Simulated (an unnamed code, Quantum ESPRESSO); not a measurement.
# Al(111) under a row of overlayers, part 3 of 7

Aim: how a monolayer of each of several elements shifts the work function of Al(111).

Quantum ESPRESSO 7.5; plane-wave DFT, PBE, GBRV ultrasoft pseudopotentials; geometry by the unnamed code with PAW datasets.

So far. Step 3 (SCF with pw.x, clean face): Inside the slab this potential holds the local part of the pseudopotentials, which can be repulsive at the nuclei; only its value in the vacuum has a meaning of its own. Step 4 (Projected density of states, clean face): The atomic orbitals miss 1.6 % of the occupied states; for empty states the projections can miss much more.

## (5) Relaxation with the unnamed code, C overlayer

Level of this step: plane-wave DFT, PBE, unnamed-code PAW (unnamed code).

System of this step: Al(111), 5 layers, one monolayer of C on fcc sites. The cell holds 6 atoms: 5 Al and 1 C. Its edges and angles: a = 2.864 Å, b = 2.864 Å, c = 28.353 Å, α = 90.0°, β = 90.0°, γ = 60.0°. It derives from Al. Vacuum lies along c.

input.yaml reads:

```yaml
crystal:
  lattice:
    - [2.8637824638, 0.0, 0.0]
    - [1.4318912319, 2.4801083646, 0.0]
    - [0.0, 0.0, 28.3530743609]
  atoms:
    - { symbol: Al, position: [0.6666666667, 0.6666666667, 0.2927372141] }
    - { symbol: Al, position: [0.0, 0.0, 0.3752068807] }
    - { symbol: Al, position: [0.3333333333, 0.3333333333, 0.4576765474] }
    - { symbol: Al, position: [0.6666666667, 0.6666666667, 0.540146214] }
    - { symbol: Al, position: [0.0, 0.0, 0.6226158806] }
    - { symbol: C, position: [0.3333333333, 0.3333333333, 0.6603913568] }
kpoints:
  mp_grid: { grid: [12, 12, 1] }
hamiltonian:
  xc: pbe
scf:
  occupations: { method: fermi_dirac, width: 0.1 }
  convergence: { dr2_threshold: 1.0e-08 }
efield:
  axis: 3
  dipole_correction: true
  ramp_position: 0.97
  ramp_width: 0.04
relax:
  f_tol: 0.01
  constraints: [{ sites: [0, 1, 2] }]
output:
  write_potential: true
  write_density: true
  volumetric_format: npy
```

Launch:

```bash
$ dft run input.yaml --threads 2 --pin off --max-ram 4096MiB --backend cpu --events-out ev --progress --plain --runs-dir out
```

Numbers of over 12 decimals in the logs are rounded to 6 here.

Log:

```text
[...]
Crystal: 6 atoms, lattice volume = 201.377 Å³
Basis set: ecut = 420 eV, 3959 PW (Γ), exchange–correlation on 40×40×384 points (8 copies of the dense FFT grid, shifted against one another)
Bands: 16, of which v1, the nominal top of the filled ones, is band 10 counted from 1 (9 counted from 0)
Symmetry: 6 space group operations
[...]
F+E_penalty+E_count = -2934.36165420 eV   max|allowed force component| = 7.419e-4 eV/Å
  atoms:
    - { symbol: Al, position: [0.666667, 0.666667, 0.292737] }
    - { symbol: Al, position: [0.0, 0.0, 0.375207] }
    - { symbol: Al, position: [0.333333, 0.333333, 0.4576765474] }
    - { symbol: Al, position: [0.666667, 0.666667, 0.539369] }
    - { symbol: Al, position: [0, 0, 0.625568] }
    - { symbol: C, position: [0.333333, 0.333333, 0.662956] }
[key lines of the parts left out:]
SCF converged after 7 iterations
Free energy (F): -2934.361654 eV
Fermi energy:    0.341315 eV
Dipole field:    D = -0.102723 V/Å  (p = -0.114319 e·Å, saw-weighted, corrected)
Work function:   Φ+ = 7.0087 eV   Φ− = 4.0962 eV
```

Wall time 9.9 s (2 threads of Arm Neoverse V2, shared host); peak memory 0.39 GiB.

The steps of the relaxation:

```
step  energy less that of the first step (eV)  largest force component (eV/Å)
   1                                   0.0000                          0.3142
   2                                  -0.0121                          0.0980
   3                                  -0.0131                          0.0458
   4                                  -0.0133                          0.0007
```

The atoms that moved most (Å):

```
atom     dx     dy      dz  length
 Al5  0.000  0.000   0.084   0.084
  C6  0.000  0.000   0.073   0.073
 Al4  0.000  0.000  -0.022   0.022
```

Final coordinates:

```cif
data_structure
_symmetry_space_group_name_H-M 'P 1'
_symmetry_Int_Tables_number 1
_cell_length_a 2.8638
_cell_length_b 2.8638
_cell_length_c 28.3531
_cell_angle_alpha 90.000
_cell_angle_beta 90.000
_cell_angle_gamma 60.000
_cell_volume 201.38
loop_
_atom_site_label
_atom_site_type_symbol
_atom_site_fract_x
_atom_site_fract_y
_atom_site_fract_z
_atom_site_occupancy
Al1 Al 0.66667 0.66667 0.29274 1
Al2 Al 0.00000 0.00000 0.37521 1
Al3 Al 0.33333 0.33333 0.45768 1
Al4 Al 0.66667 0.66667 0.53937 1
Al5 Al 0.00000 0.00000 0.62557 1
C6 C 0.33333 0.33333 0.66296 1
```

The relaxation lowers the energy by 2 meV an atom. Held were the atoms numbered 1, 2 and 3; the forces quoted are those on the free ones.

This step gave:

- free energy: -2934.3617 eV
- energy at zero smearing: -2934.3137 eV
- smearing term TS: 0.09588 eV
- Fermi energy: 0.3413 eV
- work function of the upper face: 7.009 eV
- work function of the lower face: 4.096 eV
- dipole along the normal: -0.1143 e·Å

## (6) SCF with pw.x, C overlayer

Level of this step: plane-wave DFT, PBE, GBRV ultrasoft pseudopotentials (Quantum ESPRESSO 7.5).

C.esm.in reads:

```
&control
  prefix = 'C.esm'
  outdir = './out'
  pseudo_dir = './pseudo'
  calculation = 'scf'
  tprnfor = .true.
/
&system
  ibrav = 0
  nat = 6
  ntyp = 2
  ecutwfc = 40
  ecutrho = 200
  occupations = 'smearing'
  smearing = 'mv'
  degauss = 0.02
  assume_isolated = 'esm'
  esm_bc = 'bc1'
/
&electrons
  conv_thr = 1e-07
  mixing_beta = 0.4
  electron_maxstep = 120
  mixing_mode = 'local-TF'
/
ATOMIC_SPECIES
  Al  26.9815  al_pbe_v1.uspp.F.UPF
  C   12.0110  c_pbe_v1.2.uspp.F.UPF
CELL_PARAMETERS angstrom
  2.86378246382125 0.00000000000000 0.00000000000000
  1.43189123191063 2.48010836458159 0.00000000000000
  0.00000000000000 0.00000000000000 28.35307436090000
ATOMIC_POSITIONS crystal
  Al  0.666666666667 0.666666666667 -0.185109237599
  Al  0.000000000000 0.000000000000 -0.102639570999
  Al  0.333333333333 0.333333333333 -0.020169904299
  Al  0.666666666667 0.666666666667 0.061522366455
  Al  0.000000000000 -0.000000000000 0.147721907667
  C   0.333333333333 0.333333333333 0.185109237599
K_POINTS automatic
  12 12 1 0 0 0
```

Launch:

```bash
$ OMP_NUM_THREADS=1 mpirun -n 2 pw.x -nk 2 -in C.esm.in > C.esm.out
```

Log:

```text
[banner, memory and clock lines left out]
Program PWSCF v.7.5 starts

          URL

     Message from routine setup:
     using ibrav=0 with symmetry is DISCOURAGED, use correct ibrav instead

     G-vector sticks info

     bravais-lattice index     =            0
     lattice parameter (alat)  =       5.4118  a.u.
     unit-cell volume          =    1358.9624 (a.u.)^3
     number of atoms/cell      =            6
     number of atomic types    =            2
     number of electrons       =        19.00
     number of Kohn-Sham states=           14
     kinetic-energy cutoff     =      40.0000  Ry
     charge density cutoff     =     200.0000  Ry
     scf convergence threshold =      1.0E-07
     mixing beta               =       0.4000
     number of iterations used =            8  local-TF  mixing
     Exchange-correlation= SLA  PW   PBE  PBE
                           (   1   4   3   4   0   0   0)

     Effective Screening Medium Method
     Boundary Conditions: Vacuum-Slab-Vacuum
     total charge in unit cell        =   0.0000
     grid points for fit at edges     =        4

     celldm(1)=   5.411765  celldm(2)=   0.000000  celldm(3)=   0.000000
     celldm(4)=   0.000000  celldm(5)=   0.000000  celldm(6)=   0.000000

     crystal axes: (cart. coord. in units of alat)
               a(1) = (   1.000000   0.000000   0.000000 )
               a(2) = (   0.500000   0.866025   0.000000 )
               a(3) = (   0.000000   0.000000   9.900568 )

     reciprocal axes: (cart. coord. in units 2 pi/alat)
               b(1) = (  1.000000 -0.577350  0.000000 )
               b(2) = (  0.000000  1.154701  0.000000 )
               b(3) = (  0.000000  0.000000  0.101004 )

     PseudoPot. # 1 for Al read from file:
     ./pseudo/al_pbe_v1.uspp.F.UPF
     Pseudo is Ultrasoft + core correction, Zval =  3.0
     Generated by new atomic code, or converted to UPF format
     Using radial grid of  893 points,  3 beta functions with:
                l(1) =   0
                l(2) =   1
                l(3) =   2
     Q(r) pseudized with  8 coefficients,  rinner =    0.900   0.900   0.900
                                                       0.900   0.900

     PseudoPot. # 2 for C  read from file:
     ./pseudo/c_pbe_v1.2.uspp.F.UPF
     Pseudo is Ultrasoft + core correction, Zval =  4.0
     Generated by new atomic code, or converted to UPF format
     Using radial grid of  721 points,  4 beta functions with:
                l(1) =   0
                l(2) =   0
                l(3) =   1
                l(4) =   1
     Q(r) pseudized with  8 coefficients,  rinner =    1.100   1.100   1.100

     atomic species   valence    mass     pseudopotential
     Al                3.00    26.98150     Al( 1.00)
     C                 4.00    12.01100     C ( 1.00)

      6 Sym. Ops. (no inversion) found

   Cartesian axes

     site n.     atom                  positions (alat units)
         1        Al     tau(   1) = (   1.0000000   0.5773503  -1.8326867  )
         2        Al     tau(   2) = (   0.0000000   0.0000000  -1.0161901  )
         3        Al     tau(   3) = (   0.5000000   0.2886751  -0.1996935  )
         4        Al     tau(   4) = (   1.0000000   0.5773503   0.6091064  )
         5        Al     tau(   5) = (   0.0000000   0.0000000   1.4625309  )
         6        C      tau(   6) = (   0.5000000   0.2886751   1.8326867  )

     number of k points=    19  Marzari-Vanderbilt smearing, width (Ry)=  0.0200
                       cart. coord. in units 2pi/alat
        k(    1) = (   0.0000000   0.0000000   0.0000000), wk =   0.0138889
        k(    2) = (   0.0000000   0.0962250   0.0000000), wk =   0.0833333
        k(    3) = (   0.0000000   0.1924501   0.0000000), wk =   0.0833333
        k(    4) = (   0.0000000   0.2886751   0.0000000), wk =   0.0833333
        k(    5) = (   0.0000000   0.3849002   0.0000000), wk =   0.0833333
        k(    6) = (   0.0000000   0.4811252   0.0000000), wk =   0.0833333
        k(    7) = (   0.0000000  -0.5773503   0.0000000), wk =   0.0416667
        k(    8) = (   0.0833333   0.1443376   0.0000000), wk =   0.0833333
        k(    9) = (   0.0833333   0.2405626   0.0000000), wk =   0.1666667
        k(   10) = (   0.0833333   0.3367877   0.0000000), wk =   0.1666667
        k(   11) = (   0.0833333   0.4330127   0.0000000), wk =   0.1666667
        k(   12) = (   0.0833333  -0.6254628   0.0000000), wk =   0.1666667
        k(   13) = (   0.1666667   0.2886751   0.0000000), wk =   0.0833333
        k(   14) = (   0.1666667   0.3849002   0.0000000), wk =   0.1666667
        k(   15) = (   0.1666667  -0.6735753   0.0000000), wk =   0.1666667
        k(   16) = (   0.1666667  -0.5773503   0.0000000), wk =   0.0833333
        k(   17) = (   0.2500000  -0.7216878   0.0000000), wk =   0.0833333
        k(   18) = (   0.2500000  -0.6254628   0.0000000), wk =   0.1666667
        k(   19) = (   0.3333333  -0.5773503   0.0000000), wk =   0.0277778

     Dense  grid:    64777 G-vectors     FFT dimensions: (  25,  25, 243)

     Smooth grid:    46307 G-vectors     FFT dimensions: (  24,  24, 216)

     Initial potential from superposition of free atoms

     starting charge      18.9876, renormalised to      19.0000

     negative rho (up, down):  2.797E-04 0.000E+00
     Starting wfcs are   24 randomized atomic wfcs

     Self-consistent Calculation

     iteration #  1     ecut=    40.00 Ry     beta= 0.40
     Davidson diagonalization with overlap
     ethr =  1.00E-02,  avg # of iterations =  5.2

     negative rho (up, down):  1.069E-03 0.000E+00

     total energy              =     -44.36862484 Ry
     estimated scf accuracy    <      10.22112189 Ry

     iteration #  2     ecut=    40.00 Ry     beta= 0.40
     Davidson diagonalization with overlap
     ethr =  1.00E-02,  avg # of iterations =  1.0

     negative rho (up, down):  9.323E-04 0.000E+00

     total energy              =     -44.57370156 Ry
     estimated scf accuracy    <       0.06113406 Ry

     iteration #  3     ecut=    40.00 Ry     beta= 0.40
     Davidson diagonalization with overlap
     c_bands:  2 eigenvalues not converged
     c_bands:  1 eigenvalues not converged
     ethr =  3.22E-04,  avg # of iterations = 12.1

     negative rho (up, down):  6.207E-04 0.000E+00

     total energy              =     -44.73360293 Ry
     estimated scf accuracy    <       0.20127358 Ry

     iteration #  4     ecut=    40.00 Ry     beta= 0.40
     Davidson diagonalization with overlap
     ethr =  3.22E-04,  avg # of iterations =  1.4

[...]
iteration # 24     ecut=    40.00 Ry     beta= 0.40
     Davidson diagonalization with overlap
     ethr =  1.77E-07,  avg # of iterations =  4.8

     negative rho (up, down):  2.278E-04 0.000E+00

     total energy              =     -44.72350870 Ry
     estimated scf accuracy    <       0.00029475 Ry

     iteration # 25     ecut=    40.00 Ry     beta= 0.40
     Davidson diagonalization with overlap
     c_bands:  1 eigenvalues not converged
     ethr =  1.77E-07,  avg # of iterations =  2.5

     negative rho (up, down):  2.059E-04 0.000E+00

     total energy              =     -44.72352496 Ry
     estimated scf accuracy    <       0.00000441 Ry

     iteration # 26     ecut=    40.00 Ry     beta= 0.40
     Davidson diagonalization with overlap
     ethr =  2.32E-08,  avg # of iterations =  8.6

     negative rho (up, down):  2.007E-04 0.000E+00

     total energy              =     -44.72353509 Ry
     estimated scf accuracy    <       0.00004160 Ry

     iteration # 27     ecut=    40.00 Ry     beta= 0.40
     Davidson diagonalization with overlap
     ethr =  2.32E-08,  avg # of iterations =  1.1

     negative rho (up, down):  2.445E-04 0.000E+00

     total energy              =     -44.72353777 Ry
     estimated scf accuracy    <       0.00000436 Ry

     iteration # 28     ecut=    40.00 Ry     beta= 0.40
     Davidson diagonalization with overlap
     ethr =  2.30E-08,  avg # of iterations =  1.1

     negative rho (up, down):  2.432E-04 0.000E+00

     total energy              =     -44.72353864 Ry
     estimated scf accuracy    <       0.00000042 Ry

     iteration # 29     ecut=    40.00 Ry     beta= 0.40
     Davidson diagonalization with overlap
     ethr =  2.20E-09,  avg # of iterations = 10.9

     negative rho (up, down):  2.415E-04 0.000E+00

     total energy              =     -44.72353929 Ry
     estimated scf accuracy    <       0.00000107 Ry

     iteration # 30     ecut=    40.00 Ry     beta= 0.40
     Davidson diagonalization with overlap
     ethr =  2.20E-09,  avg # of iterations =  1.0

     negative rho (up, down):  2.399E-04 0.000E+00

     total energy              =     -44.72353969 Ry
     estimated scf accuracy    <       0.00000041 Ry

     iteration # 31     ecut=    40.00 Ry     beta= 0.40
     Davidson diagonalization with overlap
     ethr =  2.13E-09,  avg # of iterations =  1.0

     negative rho (up, down):  2.504E-04 0.000E+00

     total energy              =     -44.72353969 Ry
     estimated scf accuracy    <       0.00000042 Ry

     iteration # 32     ecut=    40.00 Ry     beta= 0.40
     Davidson diagonalization with overlap
     ethr =  2.13E-09,  avg # of iterations =  1.0

     negative rho (up, down):  2.533E-04 0.000E+00

     End of self-consistent calculation

          k = 0.0000 0.0000 0.0000 (  5891 PWs)   bands (ev):

   -18.4827 -16.3571 -15.4340 -13.9705 -12.1766 -10.1685  -8.1639  -6.0787
    -3.7326  -3.7210  -3.7210  -1.8890  -0.9148   0.1490

          k = 0.0000 0.0962 0.0000 (  5911 PWs)   bands (ev):

   -18.3485 -16.1907 -15.2692 -13.8081 -12.0179 -10.0144  -8.0228  -5.9548
    -4.2751  -3.8537  -3.5586  -1.7312  -0.7587   0.2933

          k = 0.0000 0.1925 0.0000 (  5863 PWs)   bands (ev):

   -17.9519 -15.6925 -14.7760 -13.3225 -11.5441  -9.5553  -7.6095  -5.8256
    -5.3070  -4.1897  -3.1782  -1.3061  -0.4601  -0.1492

          k = 0.0000 0.2887 0.0000 (  5837 PWs)   bands (ev):

   -17.3151 -14.8656 -13.9580 -12.5192 -10.7651  -8.8083  -7.3322  -6.8767
    -4.9145  -4.5991  -3.3975  -2.4743  -2.3182  -1.1111

          k = 0.0000 0.3849 0.0000 (  5798 PWs)   bands (ev):

   -16.4940 -13.7157 -12.8234 -11.4164  -9.7596  -8.8745  -7.7671  -6.2563
    -5.8790  -5.0972  -4.9648  -3.9094  -3.6952  -2.0500

          k = 0.0000 0.4811 0.0000 (  5750 PWs)   bands (ev):

   -15.6440 -12.2545 -11.4129 -10.5414  -9.8326  -8.4982  -8.1928  -7.4749
    -6.6123  -5.9626  -5.2106  -5.1103  -4.2239  -2.8601

          k = 0.0000-0.5774 0.0000 (  5748 PWs)   bands (ev):

   -15.2110 -11.1917 -10.4708 -10.4417  -9.6743  -9.5171  -8.4080  -7.9054
    -6.8881  -6.2673  -5.3083  -5.2966  -4.3341  -3.5626

          k = 0.0833 0.1443 0.0000 (  5863 PWs)   bands (ev):

   -18.0830 -15.8584 -14.9402 -13.4841 -11.7016  -9.7077  -7.7451  -5.7617
    -5.0503  -4.1621  -3.2960  -1.4304  -0.4652   0.5461

          k = 0.0833 0.2406 0.0000 (  5829 PWs)   bands (ev):

   -17.5655 -15.1959 -14.2846 -12.8395 -11.0744  -9.1025  -7.2255  -6.5393
    -5.1004  -4.6875  -2.8800  -1.6582  -1.0624  -0.6931

          k = 0.0833 0.3368 0.0000 (  5813 PWs)   bands (ev):

   -16.8322 -14.2073 -13.3077 -11.8836 -10.1591  -8.3098  -8.0107  -6.4354
    -5.2161  -4.8542  -4.1793  -3.5785  -2.4938  -1.8434

          k = 0.0833 0.4330 0.0000 (  5776 PWs)   bands (ev):

   -15.9758 -12.9005 -12.0241 -10.6786  -9.6985  -8.7991  -7.2890  -6.9710
    -6.2221  -5.6305  -5.4662  -4.7291  -3.5242  -2.8935

          k = 0.0833-0.6255 0.0000 (  5760 PWs)   bands (ev):

   -15.2673 -11.3152 -10.9110 -10.3202  -9.3771  -9.0146  -8.4442  -7.3660
    -7.0403  -5.9366  -5.8265  -5.1185  -4.4125  -3.0427

          k = 0.1667 0.2887 0.0000 (  5819 PWs)   bands (ev):

   -16.9488 -14.3716 -13.4697 -12.0411 -10.3056  -8.3761  -7.6223  -6.5488
    -5.5781  -4.5930  -3.1294  -2.7374  -2.1850  -1.8978

          k = 0.1667 0.3849 0.0000 (  5802 PWs)   bands (ev):

   -16.1633 -13.2255 -12.3404 -10.9505  -9.3766  -8.6975  -7.3762  -6.4277
    -5.8565  -5.4751  -4.6462  -3.9862  -3.3443  -3.2525

          k = 0.1667-0.6736 0.0000 (  5790 PWs)   bands (ev):

   -15.3708 -11.7701 -10.9465 -10.1835  -9.3798  -8.0410  -7.7470  -7.1386
    -6.8161  -6.2465  -5.5432  -4.7816  -4.2753  -3.7461

          k = 0.1667-0.5774 0.0000 (  5790 PWs)   bands (ev):

   -14.9820 -10.7629  -9.9931  -9.9656  -9.2103  -9.0444  -7.9554  -7.5193
    -7.0450  -6.4906  -5.8418  -5.0636  -4.3439  -3.9523

          k = 0.2500-0.7217 0.0000 (  5801 PWs)   bands (ev):

   -15.4186 -11.9288 -11.0787  -9.9272  -9.2986  -7.9765  -7.6351  -6.4940
    -6.2382  -6.0954  -5.5298  -5.1530  -4.6795  -4.0938

          k = 0.2500-0.6255 0.0000 (  5797 PWs)   bands (ev):

   -14.8545 -10.3901 -10.1078  -9.3897  -8.5083  -8.3238  -8.0513  -7.5173
    -6.6819  -6.4325  -6.2138  -5.7544  -5.1166  -4.3907

          k = 0.3333-0.5774 0.0000 (  5772 PWs)   bands (ev):

   -14.6475  -9.5851  -9.4639  -8.5906  -8.5397  -8.5356  -7.8537  -7.7505
    -7.5792  -6.7353  -6.3791  -5.8193  -5.7571  -4.4528

     the Fermi energy is    -5.5803 ev

!    total energy              =     -44.72353966 Ry
     estimated scf accuracy    <       0.00000002 Ry
     smearing contrib. (-TS)   =       0.00025569 Ry
     internal energy E=F+TS    =     -44.72379535 Ry

     The total energy is F=E-TS. E is the sum of the following terms:
     one-electron contribution =    1501.22671897 Ry
     hartree contribution      =    -749.95025381 Ry
     xc contribution           =     -24.82520701 Ry
     ewald contribution        =    -771.17505350 Ry

     convergence has been achieved in  32 iterations

     negative rho (up, down):  2.533E-04 0.000E+00

     Forces acting on atoms (cartesian axes, Ry/au):

     atom    1 type  1   force =     0.00000000    0.00000000   -0.00222376
     atom    2 type  1   force =     0.00000000    0.00000000    0.00527106
     atom    3 type  1   force =     0.00000000    0.00000000   -0.00349935
     atom    4 type  1   force =     0.00000000    0.00000000   -0.00005652
     atom    5 type  1   force =     0.00000000    0.00000000   -0.00106354
     atom    6 type  2   force =     0.00000000    0.00000000    0.00158472

     Total force =     0.006973     Total SCF correction =     0.000318

     XML data file, charge density, pseudopotentials, collected wavefunctions

Note: The following floating-point exceptions are signalling: IEEE_DIVIDE_BY_ZERO IEEE_UNDERFLOW_FLAG
Note: The following floating-point exceptions are signalling: IEEE_DIVIDE_BY_ZERO IEEE_UNDERFLOW_FLAG
```

Read from the output:

| Property | Result |
| --- | --- |
| free energy | -608.4948 eV |
| Fermi energy | -5.580 eV |
| vacuum line at the lower end of the cell, over the Fermi level | 4.125 eV |
| vacuum line at the upper end of the cell, over the Fermi level | 7.035 eV |

The potential energy, planar mean oscillates, so the rows of the table below give means over windows of 2.33 Å about each position, cut where the curve ends. Its maxima inside the range that stand out by 2 % of the span (Å: eV): -4.1: -0.453, -1.8: -0.395, 0.6: -0.562, 2.9: 0.0257, 4.8: -9.02. Its minima: -5.2: -14.1, -2.9: -14.2, -0.6: -14.2, 1.8: -14.2, 4.2: -13.5, 5.1: -9.99.

Electrostatic potential energy of an electron; zero at the Fermi level. Potential energy, planar mean against z; means over each step:

```
 z (Å)  potential energy, planar mean (eV)
-12.95                                4.13
-10.62                                4.13
 -8.29                                4.04
 -5.96                               -4.63
 -3.63                               -6.71
 -1.30                               -6.70
  1.03                               -6.81
  3.36                               -5.97
  5.69                               -1.58
  8.02                                7.01
 10.35                                7.04
 12.68                                7.04
```

The covered face stands at 7.04 eV against 4.10 eV when clean.

Inside the slab this potential holds the local part of the pseudopotentials, which can be repulsive at the nuclei; only its value in the vacuum has a meaning of its own.

(Continued in part 4 of 7.)

[Logs are printed without paths, hosts, clocks, repeated set-up lines and the standing remarks that a program may print on its own settings, such as how far it seeks lower states.]

[Hosts, paths, dates, database ids (printed as entryN), source tags and the programs' standing remarks are cut or masked in the printed files.]

[Maps of the electrostatic potential energy from the unnamed code leave out the sawtooth potential of an applied field or a dipole correction, so their vacuum need not be flat; planar profiles and work functions include it.]
